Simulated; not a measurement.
## Wurtzite SiC, size series (2400 atoms): a single point

Aim: energy, forces, charges and density of states of wurtzite SiC, size series (2400 atoms) at a fixed geometry.

Method: Kohn-Sham DFT, PBE, PAW (set soft_2), localised support functions (medium).

## 1. Starting point

The cell holds 2400 atoms: 1200 Si and 1200 C. Its edges and angles: a = 30.760 Å, b = 30.760 Å, c = 30.288 Å, α = 90.0°, β = 90.0°, γ = 120.0°. It derives from SiC (wurtzite), repeated 10×10×6. Wurtzite SiC (a = 3.076 Å, c = 5.048 Å), 10 x 10 x 6 conventional cells; every coordinate displaced by a Gaussian of 0.08 Å.

What the set-up can't give: Only the Γ point is sampled, in a cell whose shortest periodic width is 27 Å.

## 2. Support functions medium

One self-consistent run at the given positions yields energy and forces.

input.yaml

```yaml
crystal:
  lattice:
    - [30.76, 0.0, 0.0]
    - [-15.38, 26.63894, 0.0]
    - [0.0, 0.0, 30.288]
  atoms:
    - { symbol: Si, position: [0.0036, 0.00126, 0.00068] }
    - { symbol: C, position: [0.03149, 0.06845, 0.02163] }
    - { symbol: Si, position: [0.03277, 0.06832, 0.08467] }
    - { symbol: C, position: [0.002, 0.00274, 0.10252] }
    - { symbol: Si, position: [0.0004, 0.00173, 0.16411] }
    - { symbol: C, position: [0.0366, 0.06876, 0.18676] }
    - { symbol: Si, position: [0.03848, 0.07437, 0.25051] }
    - { symbol: C, position: [0.00067, 0.00143, 0.27142] }
    - { symbol: Si, position: [0.00537, 0.00135, 0.33677] }
    - { symbol: C, position: [0.03711, 0.0631, 0.35487] }
    - { symbol: Si, position: [0.03309, 0.06417, 0.41779] }
    - { symbol: C, position: [0.00037, 0.99922, 0.43939] }
    - { symbol: Si, position: [0.00098, 0.00461, 0.50211] }
    - { symbol: C, position: [0.03025, 0.06714, 0.51934] }
    - { symbol: Si, position: [0.02874, 0.06481, 0.58661] }
    - { symbol: C, position: [0.00226, 0.00425, 0.6071] }
    - { symbol: Si, position: [0.9982, 0.00457, 0.66669] }
    - { symbol: C, position: [0.02289, 0.06038, 0.68744] }
    - { symbol: Si, position: [0.03162, 0.06626, 0.75586] }
    - { symbol: C, position: [0.99841, 0.00062, 0.76905] }
    - { symbol: Si, position: [0.00429, 0.00531, 0.83127] }
    - { symbol: C, position: [0.03088, 0.05881, 0.85778] }
    - { symbol: Si, position: [0.02962, 0.06624, 0.91251] }
    - { symbol: C, position: [0.99675, 0.00161, 0.93986] }
    - { symbol: Si, position: [0.00044, 0.1013, 0.9964] }
    - { symbol: C, position: [0.03868, 0.16385, 0.02034] }
    - { symbol: Si, position: [0.0267, 0.16305, 0.08641] }
    - { symbol: C, position: [0.00107, 0.10464, 0.10738] }
    - { symbol: Si, position: [0.99313, 0.09685, 0.16705] }
    - { symbol: C, position: [0.0364, 0.17107, 0.1917] }
    - { symbol: Si, position: [0.03821, 0.17341, 0.25497] }
    - { symbol: C, position: [0.00469, 0.1018, 0.27216] }
    [... 2362 atom lines left out ...]
    - { symbol: Si, position: [0.93181, 0.96361, 0.75148] }
    - { symbol: C, position: [0.89805, 0.89467, 0.7706] }
    - { symbol: Si, position: [0.89936, 0.90251, 0.83193] }
    - { symbol: C, position: [0.93262, 0.9671, 0.84859] }
    - { symbol: Si, position: [0.93523, 0.96813, 0.91907] }
    - { symbol: C, position: [0.90052, 0.89747, 0.9383] }
kpoints:
  mp_grid: { grid: [1, 1, 1] }
hamiltonian:
  xc: pbe
scf:
  occupations: { method: fixed }
  eigensolver: { kind: { support_functions: { accuracy: medium } } }
  max_iter: 150
output:
  forces: true
  stress: true
  populations: true
  dos:
    method: { smearing: { sigma: 0.1 } }
    de: 0.1
    projected: { site_lists: { C: [C], Si: [Si] } }
  eigenvalues: true
  write_density: true
  write_potential: true
  volumetric_format: npy
```

Command:

```console
$ dft run input.yaml --threads 32 --pin off --max-ram 92160MiB --backend cuda --events-out ev --progress --plain --runs-dir out --max-vram 78GiB
```

Numbers of over 12 decimals in the logs are rounded to 6 here.

The log of the run:

```text
Warning: scf.eigensolver.kind.support_functions: disabling space-group detection — the functions' gradient is summed over unrotated k-points, so no spatial operation reduces the k-mesh or symmetrises the density; time reversal is kept, so that k and −k are solved as one point where they differ and the mesh holds both, and exact exchange and, on two spinor components, a DFT+U term hold to it where the run has them: [...]
settings of this run that can trade accuracy for cost: scf.eigensolver.kind.support_functions [...]
Engine: dft, aarch64-unknown-linux-gnu
Pseudopotentials: kind: paw
Pseudopotential: Si, paw, valence charge 4, recommended cutoff 420 eV (normal), Si.paw
Pseudopotential: C, paw, valence charge 4, recommended cutoff 420 eV (normal), C.paw
[... 5 lines on functional and potentials left out ...]
device memory: the entry about to start is reckoned to put 41.0 GiB on a device that reports 120.9 GiB free (of which the cap on the GPU budget leaves the run 78.0 GiB)
GPU FFT provider: cuFFT
GPU libraries: cuBLAS 13.8.1, cuFFT 12.4.0, cuSOLVER 12.3.2
GPU matrix products: emulated (plane waves: as basis.precision tells), large ones in fixed point in workspaces of 1.00 GiB
Crystal: 2400 atoms, lattice volume = 24818.405 Å³
Basis set: ecut = 420 eV, 485087 PW (Γ), exchange–correlation on 432×432×432 points (8 copies of the dense FFT grid, shifted against one another)
Bands: 5760, of which v1, the nominal top of the filled ones, is band 4800 counted from 1 (4799 counted from 0)
Symmetry: 1 space group operations
k-points: 1
[... 5 lines on functional and potentials left out ...]
Initial density: superposition of atomic densities (chi_scale 0.1, normalization cell, long waves kept (reshape's long-wave potential 0.09 eV rms))
Initial wavefunctions: pseudopotential atomic-orbital guess
GPU buffer pool allocated for 10077696 grid points (all kernels)
Functional: x = pbe(κ = 0.804, μ = 0.219515), c = pbe(β = 0.066725)
SCF iter   1: F=—  HF=-1065018.948921 eV  |F-HF|=—  |Δ(HF+E_count)|=         —  Δρ=1.44e-1  dr2=6.48e3  ethr=1.00e-1
preconditioner: auto → Resta (q_TF=auto, 2.329 Å⁻¹)  ε∞=15.7  [insulator: Δε(μ)=3.930 eV  Ē_g=12.041 eV  n_scr=5242 (ndim 8)  ℏωp=23.1 eV  f_vac=0.000  ε∞_Penn≈4.7]
SCF iter   2: F=—  HF=-1063999.291714 eV  |F-HF|=—  |Δ(HF+E_count)|=    1.02e3  Δρ=5.45e-2  dr2=4.14e2  ethr=6.75e-2
SCF iter   3: F=—  HF=-1063996.914259 eV  |F-HF|=—  |Δ(HF+E_count)|=    2.38e0  Δρ=1.40e-2  dr2=5.17e1  ethr=4.32e-3  κ⁻¹=1.0e0(r=1)
SCF iter   4: F=—  HF=-1063998.086690 eV  |F-HF|=—  |Δ(HF+E_count)|=    1.17e0  Δρ=5.46e-3  dr2=7.40e0  ethr=5.39e-4  κ⁻¹=7.3e-2(r=2)
SCF iter   5: F=—  HF=-1064000.182348 eV  |F-HF|=—  |Δ(HF+E_count)|=    2.10e0  Δρ=1.11e-3  dr2=3.62e-1  ethr=7.71e-5  κ⁻¹=1.1e-3(r=3)
SCF iter   6: F=—  HF=-1064000.815787 eV  |F-HF|=—  |Δ(HF+E_count)|=   6.33e-1  Δρ=3.98e-4  dr2=4.22e-2  ethr=3.77e-6  κ⁻¹=2.2e-4(r=4)
SCF iter   7: F=—  HF=-1064001.061464 eV  |F-HF|=—  |Δ(HF+E_count)|=   2.46e-1  Δρ=8.87e-5  dr2=3.35e-3  ethr=4.40e-7  κ⁻¹=9.3e-6(r=5)
SCF iter   8: F=—  HF=-1064001.191360 eV  |F-HF|=—  |Δ(HF+E_count)|=   1.30e-1  Δρ=2.93e-5  dr2=3.18e-4  ethr=3.49e-8  κ⁻¹=8.2e-7(r=6)
SCF iter   9: F=—  HF=-1064001.372461 eV  |F-HF|=—  |Δ(HF+E_count)|=   1.81e-1  Δρ=1.40e-5  dr2=5.38e-5  ethr=3.32e-9  κ⁻¹=1.4e-7(r=7)
SCF iter  10: F=—  HF=-1064001.434074 eV  |F-HF|=—  |Δ(HF+E_count)|=   6.16e-2  Δρ=6.76e-6  dr2=1.17e-5  ethr=5.60e-10  κ⁻¹=3.2e-7(r=7)
SCF iter  11: F=-1064001.478961 eV  HF=-1064001.478962 eV  |F-HF|=8.82e-7  |Δ(HF+E_count)|=   4.49e-2  Δρ=3.42e-6  dr2=3.27e-6  ethr=1.22e-10
SCF 1 converged in 11 iterations: F = -1064002.370693 eV  dr2 = 3.27e-6
  greatest PAW one-centre occupation: 0.701 electrons in one spin orbital (limit 2), on the C atom at site 237 (counted from 0), in its partial waves of l = 0
output.dos: on the support functions the solved levels are converged up to 3.205 eV from the Fermi level, so that the curves end at 2.606 eV, below the run's highest bands: a larger scf.n_extra_bands or scf.max_iter (beside forces or a stress its default or more) can extend them
SCF converged after 11 iterations
Stability not checked: this state was not tested for a lower state beside it, because the mixer in use, unlike msr1, does not test its closes by its own steps (another_mixer; see scf.mixing.algorithm and scf.lower_state_search)
Free energy (F): -1064002.370693 eV
Harris-Foulkes:  -1064002.370694 eV  (|F-HF|=8.82e-7)
Internal energy: -1064002.370693 eV  (E = F + TS)
E sigma→0 (E₀):  -1064002.370693 eV
Fermi energy:    10.505596 eV
--- Per-component energies (eV) ---
  E_band       = 34213.806584
  E_kinetic    = 163597.242369
  E_local      = -130118.330942  (includes V_loc(G=0)·N_el)
  E_nonlocal   = 62811.258029
  E_softening  = 0.499485  (part of E_nonlocal)
  E_grid_corr  = -0.105692  (part of E_nonlocal)
  E_hartree    = 40264.780178
  E_xc         = -126812.962519
  E_vxc        = -131492.847594  (∫ρ·V_xc dr)
  E_paw        = -734567.919626  (= ΣΔE_a)
  E_vpaw       = -11112.774262  (= ΣTr[D̂ρ^β])
  E_aug_tail   = 0.016492  (compensation charges beyond the density's cutoff)
  E_ewald      = -339175.562941
  E_smearing   = -0.000000  (= −TS)
  E_closure    = -0.000000  (closes the sum)
  E_support_correction = -0.891732  (second-order, or where that is not computed along the SCF)
  E_support_correction_error = 9.0e-3  (of E_support_correction; not in F)
  Σ components = -1064002.370693   (vs F -1064002.370693, Δ=0.00e0)
--- Forces (eV/Å), atoms counted from 1 ---
[... 2400 lines of forces left out ...]
  max |Σ_I F_I| component: 2.08e-1 eV/Å
--- Stress (GPa, compression-positive) ---
        8.545436      -0.034511      -0.251308
       -0.034511       9.726046       0.155869
       -0.251308       0.155870       9.689173
  P = ⅓ Tr σ = 9.3202 GPa (93.202 kbar)
--- Band table (eV) ---
[... left out ...]
--- Löwdin populations: 2400 sites ---
  site symbol       q [e]
[... 2400 lines, one an atom, left out ...]
  spilling = 0.010465 (of n_electrons = 9600.000000)
```

Run time: 98 s. Hardware: 1 × NVIDIA GB200 with 32 threads of Arm Neoverse V2, shared host; peak memory 13 GiB.

That memory is the host's; the program planned up to 41 GiB on the GPU. Forces of this run were stored rounded, and per-atom blocks of the log weren't kept.

The program notes that the band table was not solved further than the SCF left it and it switched symmetry off.

Numbers from this run:

| Property | Result |
| --- | --- |
| free energy | -1064002.3707 eV |
| free energy per atom | -443.3343 eV/atom |
| SCF cycles | 11 |
| pressure | 9.32 GPa |
| r.m.s. force component | 2.571 eV/Å |
| longest force | 22.71 eV/Å |
| Fermi energy | 10.51 eV |
| gap (highest filled to lowest empty level) | 0.9238 eV |
| spilling of the projection | 0.01047 |

Length of the force by element:

| element | coordination | atoms | mean length of the force (eV/Å) | spread | least | most |
| --- | --- | --- | --- | --- | --- | --- |
| C | all | 1200 | 3.79 | 2.26 | 0.393 | 20.7 |
| Si | all | 1200 | 3.91 | 2.21 | 0.304 | 22.7 |

Löwdin charges by element (they lack the spilled electrons, 0.042 e an atom on average):

| element | coordination | atoms | mean charge (e) | spread | least | most |
| --- | --- | --- | --- | --- | --- | --- |
| C | all | 1200 | -0.993 | 0.0354 | -1.16 | -0.890 |
| Si | all | 1200 | 1.08 | 0.043 | 0.921 | 1.20 |

States in the cell by windows of 1 eV, zero at the Fermi level; some projections on atomic orbitals stand beside the total:

| from (eV) | to (eV) | total | C p | Si p | Si s | C s |
| --- | --- | --- | --- | --- | --- | --- |
| -18 | -17 | 0.5 | 0.0 | 0.0 | 0.2 | 0.2 |
| -17 | -16 | 89.8 | 3.6 | 14.3 | 37.5 | 33.6 |
| -16 | -15 | 241.3 | 15.6 | 57.1 | 79.8 | 87.3 |
| -15 | -14 | 369.3 | 28.9 | 101.4 | 98.1 | 138.8 |
| -14 | -13 | 507.5 | 39.1 | 145.0 | 109.9 | 210.7 |
| -13 | -12 | 589.7 | 38.0 | 179.3 | 93.6 | 275.6 |
| -12 | -11 | 506.7 | 24.2 | 171.6 | 43.9 | 264.3 |
| -11 | -10 | 94.1 | 5.5 | 32.2 | 6.5 | 49.4 |
| -10 | -9 | 248.0 | 122.9 | 45.2 | 65.6 | 13.3 |
| -9 | -8 | 714.8 | 353.2 | 120.2 | 189.1 | 48.8 |
| -8 | -7 | 607.5 | 300.7 | 131.0 | 109.2 | 62.9 |
| -7 | -6 | 720.7 | 378.7 | 200.3 | 75.1 | 61.4 |
| -6 | -5 | 802.9 | 455.9 | 230.5 | 58.1 | 51.3 |
| -5 | -4 | 996.6 | 612.0 | 286.1 | 46.9 | 39.8 |
| -4 | -3 | 1186.0 | 787.7 | 314.9 | 36.9 | 31.6 |
| -3 | -2 | 1126.5 | 804.5 | 261.1 | 21.9 | 20.1 |
| -2 | -1 | 647.6 | 497.6 | 116.2 | 8.8 | 9.5 |
| -1 | 0 | 148.1 | 122.5 | 17.8 | 1.4 | 1.8 |
| 0 | 1 | 3.5 | 1.7 | 1.2 | 0.1 | 0.1 |

With fixed occupations the program's Fermi level is the highest filled level.

Not all projections were asked for or kept, so they needn't add up to the total.

The levels nearest the highest filled one (over half full), pooled over k-points and spins:

| level less the highest filled one (eV) | occupation |
| --- | --- |
| -0.367 | 2 |
| -0.343 | 2 |
| -0.249 | 2 |
| -0.241 | 2 |
| -0.143 | 2 |
| 0 | 2 |
| 0.924 | 0 |
| 1.01 | 0 |
| 1.08 | 0 |
| 1.18 | 0 |
| 1.20 | 0 |
| 1.23 | 0 |

Mean Löwdin charges: C -0.99, Si +1.08 e (they miss 1.0 % of the electrons, so they add up to more than the cell's charge).

## 3. Distances and neighbours

These statistics describe the geometry on which the runs were made.

Density 3.22 g/cm³, 10.34 Å³ an atom.

Pair distribution functions g(r), in bins of 0.1 Å:

| r (Å) | total | C-C | C-Si | Si-Si |
| --- | --- | --- | --- | --- |
| 1.45 | 0.02 | 0.00 | 0.03 | 0.00 |
| 1.55 | 0.05 | 0.00 | 0.09 | 0.00 |
| 1.65 | 0.45 | 0.00 | 0.89 | 0.00 |
| 1.75 | 1.71 | 0.00 | 3.41 | 0.00 |
| 1.85 | 3.07 | 0.00 | 6.14 | 0.00 |
| 1.95 | 2.68 | 0.00 | 5.37 | 0.00 |
| 2.05 | 1.07 | 0.00 | 2.13 | 0.00 |
| 2.15 | 0.22 | 0.00 | 0.44 | 0.00 |
| 2.25 | 0.02 | 0.00 | 0.04 | 0.00 |
| 2.35 | 0.00 | 0.00 | 0.00 | 0.00 |
| 2.45 | 0.00 | 0.00 | 0.00 | 0.00 |
| 2.55 | 0.00 | 0.00 | 0.00 | 0.00 |
| 2.65 | 0.00 | 0.01 | 0.00 | 0.01 |
| 2.75 | 0.06 | 0.15 | 0.00 | 0.11 |
| 2.85 | 0.54 | 1.04 | 0.02 | 1.08 |
| 2.95 | 2.10 | 3.99 | 0.12 | 4.17 |
| 3.05 | 3.61 | 6.97 | 0.40 | 6.66 |
| 3.15 | 3.22 | 5.79 | 0.57 | 5.95 |
| 3.25 | 1.41 | 2.39 | 0.43 | 2.38 |
| 3.35 | 0.46 | 0.46 | 0.48 | 0.44 |
| 3.45 | 0.82 | 0.04 | 1.61 | 0.04 |
| 3.55 | 1.72 | 0.00 | 3.44 | 0.00 |
| 3.65 | 1.83 | 0.00 | 3.66 | 0.00 |
| 3.75 | 0.91 | 0.00 | 1.81 | 0.00 |
| 3.85 | 0.22 | 0.00 | 0.44 | 0.00 |
| 3.95 | 0.02 | 0.00 | 0.05 | 0.00 |
| 4.05 | 0.04 | 0.05 | 0.02 | 0.07 |
| 4.15 | 0.28 | 0.39 | 0.17 | 0.39 |
| 4.25 | 0.94 | 1.18 | 0.70 | 1.16 |
| 4.35 | 1.70 | 1.81 | 1.59 | 1.80 |
| 4.45 | 1.51 | 1.29 | 1.73 | 1.29 |
| 4.55 | 0.87 | 0.42 | 1.32 | 0.42 |
| 4.65 | 0.93 | 0.06 | 1.79 | 0.08 |
| 4.75 | 1.18 | 0.02 | 2.33 | 0.02 |
| 4.85 | 0.79 | 0.09 | 1.48 | 0.11 |
| 4.95 | 0.40 | 0.36 | 0.46 | 0.32 |
| 5.05 | 0.36 | 0.66 | 0.08 | 0.63 |
| 5.15 | 0.70 | 1.43 | 0.00 | 1.37 |
| 5.25 | 1.46 | 2.87 | 0.01 | 2.96 |
| 5.35 | 1.79 | 3.51 | 0.05 | 3.56 |
| 5.45 | 1.20 | 2.09 | 0.31 | 2.09 |
| 5.55 | 0.83 | 0.61 | 1.05 | 0.59 |
| 5.65 | 0.94 | 0.25 | 1.62 | 0.26 |
| 5.75 | 0.99 | 0.72 | 1.24 | 0.75 |

Bonds by pair of elements; cutoffs follow the first minimum of g(r), held within bounds set by covalent radii, and pairs that aren't listed don't count as bonded (cutoffs were set anew for this text, so counts can differ from the run's own analysis):

| pair A-B | cutoff (Å) | bonds | mean length (Å) | spread (Å) | shortest (Å) | B about A | A about B |
| --- | --- | --- | --- | --- | --- | --- | --- |
| C-Si | 2.28 | 4800 | 1.89 | 0.113 | 1.44 | 4 | 4 |

How many atoms have how many bonded neighbours:

| element | mean | 4 |
| --- | --- | --- |
| C | 4 | 1200 |
| Si | 4 | 1200 |

Bond angles, per cent of each kind in bins of 5°:

| angle (°) | C-Si-C | Si-C-Si |
| --- | --- | --- |
| 90–95 | 0.2 | 0.3 |
| 95–100 | 3.3 | 2.8 |
| 100–105 | 17.1 | 17.3 |
| 105–110 | 35.4 | 35.8 |
| 110–115 | 30.2 | 30.1 |
| 115–120 | 11.7 | 11.4 |
| 120–125 | 1.9 | 2.1 |
| 125–130 | 0.2 | 0.2 |
| 130–135 | 0.0 | 0.0 |

Bond angles (no mean is given where the spread exceeds 20°):

| angle | count | mean (°) | spread (°) |
| --- | --- | --- | --- |
| C-Si-C | 7200 | 109 | 5.2 |
| Si-C-Si | 7200 | 109 | 5.2 |

Rings of the network by King's shortest-path rule, up to 12 atoms, one path for each pair of neighbours; H, halogens, alkali and alkaline-earth atoms are left out, and the last column divides by all other atoms, bonded or not:

| ring size (atoms) | rings | per network atom |
| --- | --- | --- |
| 6 | 4657 | 1.94 |

First main peaks of g(r), for some of the pairs, lie near 3.08 Å (C-C), 1.88 Å (C-Si) and 3.08 Å (Si-Si). By these cutoffs all C atoms have 4 and all Si atoms have 4 bonded neighbours. The C-Si-C angle averages 109° with a spread of 5°. All rings counted have 6 atoms.

A closer look about Si239, which bears the longest force: 8 atoms, nearest first, numbered in the order of the input, with positions taken from that point.

| atom | x | y | z | distance (Å) | bonds | Löwdin charge (e) | Fx | Fy | Fz (eV/Å) |
| --- | --- | --- | --- | --- | --- | --- | --- | --- | --- |
| Si239 | 0.00 | 0.00 | 0.00 | 0.00 | 4 | 1.17 | -2.26 | -0.28 | 22.60 |
| C238 | -0.04 | -0.07 | -1.44 | 1.44 | 4 | -1.16 | -1.66 | -0.88 | -20.66 |
| C264 | 1.38 | 0.87 | 0.81 | 1.82 | 4 | -1.00 | 1.11 | -1.05 | 2.55 |
| C240 | -0.25 | -1.81 | 1.02 | 2.09 | 4 | -0.93 | 2.92 | 0.19 | -2.11 |
| C24 | -1.75 | 0.88 | 1.00 | 2.20 | 4 | -0.97 | 3.14 | 0.52 | -1.64 |
| Si261 | 1.39 | 0.77 | -2.18 | 2.70 | 4 | 1.07 | 2.68 | -0.35 | -1.31 |
| Si237 | -0.04 | -1.73 | -2.20 | 2.80 | 4 | 1.12 | -1.36 | -2.53 | 0.20 |
| Si21 | -1.58 | 0.98 | -2.29 | 2.95 | 4 | 1.13 | -2.06 | -7.92 | -1.09 |

The column of bonds counts only the pairs C-Si within 2.28 Å; other neighbours, such as metal atoms beside each other in a compound, aren't counted, and periodic images can show an atom twice.

## 4. Truncated density matrix

Cutting the density matrix at a range is meant to remove the step that grows fastest with size; it needs a cell with a gap.

This step: Kohn-Sham DFT, PBE, PAW (set soft_2), localised support functions (medium), truncated density matrix.

input.yaml, the sections that differ from step 2:

```yaml
scf:
  occupations: { method: fixed }
  eigensolver:
    kind:
      support_functions: { accuracy: medium, density_matrix: { truncated: {} } }
  max_iter: 150
output:
  forces: true
# crystal, kpoints, hamiltonian: as in step 2
```

The log of the run:

```text
[...]
GPU FFT provider: cuFFT
GPU libraries: cuBLAS 13.8.1, cuFFT 12.4.0, cuSOLVER 12.3.2
[...]
Crystal: 2400 atoms, lattice volume = 24818.405 Å³
Basis set: ecut = 420 eV, 485087 PW (Γ), exchange–correlation on 432×432×432 points (8 copies of the dense FFT grid, shifted against one another)
Bands: 4932, of which v1, the nominal top of the filled ones, is band 4800 counted from 1 (4799 counted from 0)
Symmetry: 1 space group operations
k-points: 1
[...]
GPU buffer pool allocated for 10077696 grid points (all kernels)
[...]
SCF iter   1: F=—  HF=-1065023.076694 eV  |F-HF|=—  |Δ(HF+E_count)|=         —  Δρ=1.44e-1  dr2=6.48e3  ethr=1.00e-1
[...]
SCF iter  10: F=—  HF=-1064001.658397 eV  |F-HF|=—  |Δ(HF+E_count)|=   5.96e-2  Δρ=6.72e-6  dr2=1.28e-5  ethr=7.31e-10  κ⁻¹=2.3e-7(r=7)
SCF iter  11: F=-1064001.658298 eV  HF=-1064001.658300 eV  |F-HF|=2.00e-6  |Δ(HF+E_count)|=   9.72e-5  Δρ=2.17e-6  dr2=2.77e-6  ethr=1.33e-10
WARN: states of the grid below an occupied one that the support functions miss were sought only among those that the levels near the highest filled one couple to: one that couples little to each, as a local one in a large cell, is not found (with such a state the run ended in a higher one, [...]
SCF 1 converged in 11 iterations: F = -1064002.370089 eV  dr2 = 2.77e-6
[...]
SCF converged after 11 iterations
[...]
Free energy (F): -1064002.370089 eV
[...]
Internal energy: -1064002.370089 eV  (E = F + TS)
E sigma→0 (E₀):  -1064002.370089 eV
Fermi energy:    10.505806 eV
[...]
Σ components = -1064002.370089   (vs F -1064002.370089, Δ=0.00e0)
--- Forces (eV/Å), atoms counted from 1 ---
[... 2400 lines of forces left out ...]
  max |Σ_I F_I| component: 1.38e-1 eV/Å
```

It took 43 s on 1 × NVIDIA GB200 with 32 threads; peak memory 5.3 GiB; 85 s of CPU time.

That memory is the host's; the program planned up to 53.9 GiB on the GPU.

The program notes that the search for missed states was only partial.

Forces differ from the reference by 0.25 meV/Å r.m.s., 0.0096 % of their size.

[end of part 1 of 2]

[Logs are printed without paths, hosts, clocks, repeated set-up lines and the standing remarks that a program may print on its own settings, such as how far it seeks lower states.]

[Hosts, paths, dates, database ids (printed as entryN), source tags and the programs' standing remarks are cut or masked in the printed files.]
